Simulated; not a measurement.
# A thicker film of RbCl (110) from two thinner ones

In a field along its normal an insulating film takes a dipole p. Written as a length, p/(ε₀AE), it should grow by 1 − 1/ε for each ångström added.

**Method.** Plane waves with PAW datasets (the program's set soft_2), PBEsol; rocksalt films relaxed at a bulk in-plane lattice constant near the measured one, then held in weak fields of both signs with a dipole correction (A is the cell's area, E the outer field).

| run | distance between the outer atoms (Å) | p/(ε₀AE) (Å) |
| --- | --- | --- |
| 5 units | 9.047 | 6.975 |
| 8 units | 15.953 | 10.981 |
| 12 units | 25.164 | ? |

**Question.** What value belongs in the row marked “?”, and how far can the other rows tell?

Two rows fix a line: slope = (10.981 − 6.975) / (15.953 − 9.047) = 0.5801, intercept 1.7268. That slope means ε = 1/(1 − 0.5801) = 2.38. At 25.164 it gives 0.5801 × 25.164 + 1.7268 = 16.324 Å, beyond the rows fitted. Rounding of the rows alone allows about ±0.003 Å there; two rows can't show whether the line holds.

The run itself gives 16.326 Å: a miss of +0.002 Å, or 0.0 % of the value. The length is met to within 1 %, though ε is more sensitive than the length: the two thickest films give ε = 2.38.

**Limits.** This is the electronic response alone. A unit is one step of the cut along the normal (a plane, a pair of planes or a cell), and the layers relax along it, away from their bulk spacing where the functional's lattice constant differs from the one held.

Wall times in the study that this comes from, which may hold more runs than are used here (PBEsol, RbCl, k-mesh 6×4×1, cutoff 420 eV), all on 4 threads of Arm Neoverse V1, shared host:

| run | atoms | runs | wall time |
| --- | --- | --- | --- |
| relaxation of atoms | 10 | 3 | 40 to 54 s each |
| SCF | 10 | 3 | 17 to 20 s each |
| relaxation of atoms | 16 | 1 | 2.1 min |
| SCF | 16 | 3 | 41 to 47 s each |
| relaxation of atoms | 24 | 3 | 3.4 to 5.2 min each |
| SCF and DOS | 24 | 1 | 92 s |
| SCF | 24 | 2 | 1.8 min each |
